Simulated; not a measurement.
Entries from a set of simulations; values are calculated unless marked as measured.

### A hypothetical structure for BaMg2V2

It takes space group P-3m1 (No. 164, trigonal). Conventional cell: a = 5.013 Å, b = 5.013 Å, c = 5.642 Å, α = 90.00°, β = 90.00°, γ = 120.00°. Ba has 6 V at 2.95 Å nearest. V has 2 Mg at 2.79 to 2.86 Å and 3 Ba at 2.95 Å and 3 V at 3.11 Å nearest. Nearest to Mg lie 2 V at 2.79 to 2.86 Å. Farther neighbours are not listed.

```yaml
method: DFT, PBEsol, plane-wave PAW, files of the set soft_1, scalar-relativistic, ferromagnetic start, cell and ions relaxed at zero pressure; PAW set soft_1
program: unnamed code
settings: cutoff 420 eV, 7×7×4 k-mesh, Fermi-Dirac occupations, smearing width 0.05 eV, collinear spin, PAW set soft 1, starting moments 0 2 2 0 0 μB
cost: 1 run, 55 s in all on 4 threads of Intel Xeon Platinum 8488C (Sapphire Rapids), shared host (the runs of this entry)
notes: In doubt: warnings of the run leave room for a lower electronic state, so energies may not be the lowest and differences between runs may mislead. The run is spin-polarised, with a total moment of 5.82 μB a cell (absolute 6.01). The program’s warnings: other magnetic order. Spin-orbit coupling is left out, which can matter for elements this heavy. The program estimates, without running it, that another magnetic order lies lower than the one relaxed here.
space_group_relaxed: P-3m1
conventional_cell: a = 5.013, b = 5.013, c = 5.642 Å; α = 90.0°, β = 90.0°, γ = 120.0°
volume_per_atom: 24.55 Å³ (guess 26.52)
total_moment: 5.82 μB in the cell of 5 atoms
```

BaMg2V2 relaxes to P-3m1 with a = 5.013, b = 5.013 and c = 5.642 Å. The guessed volume was 8 % too large.

[Logs are printed without paths, hosts, clocks, repeated set-up lines and the standing remarks that a program may print on its own settings, such as how far it seeks lower states.]

[Hosts, paths, dates, database ids (printed as entryN), source tags and the programs' standing remarks are cut or masked in the printed files.]
